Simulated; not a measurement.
## Twisted Ti2CO2 MXene bilayer, 38.21° (70 atoms): support functions against a reference

The cell holds 70 atoms: 14 C, 28 Ti and 28 O. Cell: a = 8.017 Å, b = 8.017 Å, c = 25.590 Å, α = 90.0°, β = 90.0°, γ = 120.0°. It derives from Ti2CO2 (Ti2CO2 MXene). Ti2CO2 MXene (a = 3.03 A) under Ti2CO2 MXene (a = 3.03 A), bilayer, commensurate cell of 7 unit cells a layer, twist 38.21 deg; facing atoms 2.71 A apart; 14 A of vacuum; flat layers, displaced by a Gaussian of 0.01 A. Regions: layer 1, 35 atoms (7 C, 14 Ti and 14 O); layer 2, 35 atoms (7 C, 14 Ti and 14 O). Vacuum lies along c.

| Quantity | Value |
| --- | --- |
| method | Kohn-Sham DFT, PBE+D4, PAW (set soft_2), plane waves (and 2 further levels or steps) |
| program | unnamed code |
| settings of one run | cutoff 420 eV, 3×3×1 k-mesh, Fermi-Dirac occupations, smearing width 0.025 eV, threads 4, repeats 1×1×1, PAW set soft 2 |
| cost | 6 runs, 18 min in all on 4 threads of Intel Xeon 6975P-C (Granite Rapids), shared host (the runs of this entry) |
| notes | This run has no spin polarisation, although Ti can carry a moment. The program’s warnings: slots ram shed and xc potential rough in thin density. Between filled and empty levels lie 0.281 eV (on the run’s k-points); a semilocal functional tends to put such gaps too low. The potential stands 5.54 eV above the Fermi level over the upper face and 5.59 eV under the lower one, a reading of the work function, with no dipole correction. The Fermi level falls in a spacing of 0.28 eV between levels, so it is uncertain by that much. The geometry was built by rule, was displaced at random and isn’t relaxed at this level: its force components are 0.19 eV/Å r.m.s. Beside vacuum, support functions can miss their usual error bounds without a warning. The main run has no spin polarisation, so moments on Ti can’t form in it, and no Hubbard term. |
| free energy per atom | -1278.2677 eV/atom |
| r.m.s. force component | 0.194 eV/Å |
| spacing of highest filled and lowest empty level | 0.2813 eV |
| potential in mid-vacuum, over the Fermi level | 5.566 eV |
| wall time of the 6 DFT runs | 18 min |

Against plane waves at 420 eV, the forces differ by 0.77 meV/Å (0.40 %) with support functions medium, and by 0.66 meV/Å in the closest run (support functions medium, radius 3.73 Å). At 70 atoms the fastest of the runs at a preset level, support functions low, takes roughly 1.6 times the time of plane waves (whose run also made extra analyses, so the like-for-like ratio is larger), in 19 SCF cycles against 13.

[Hosts, paths, dates, database ids (printed as entryN), source tags and the programs' standing remarks are cut or masked in the printed files.]
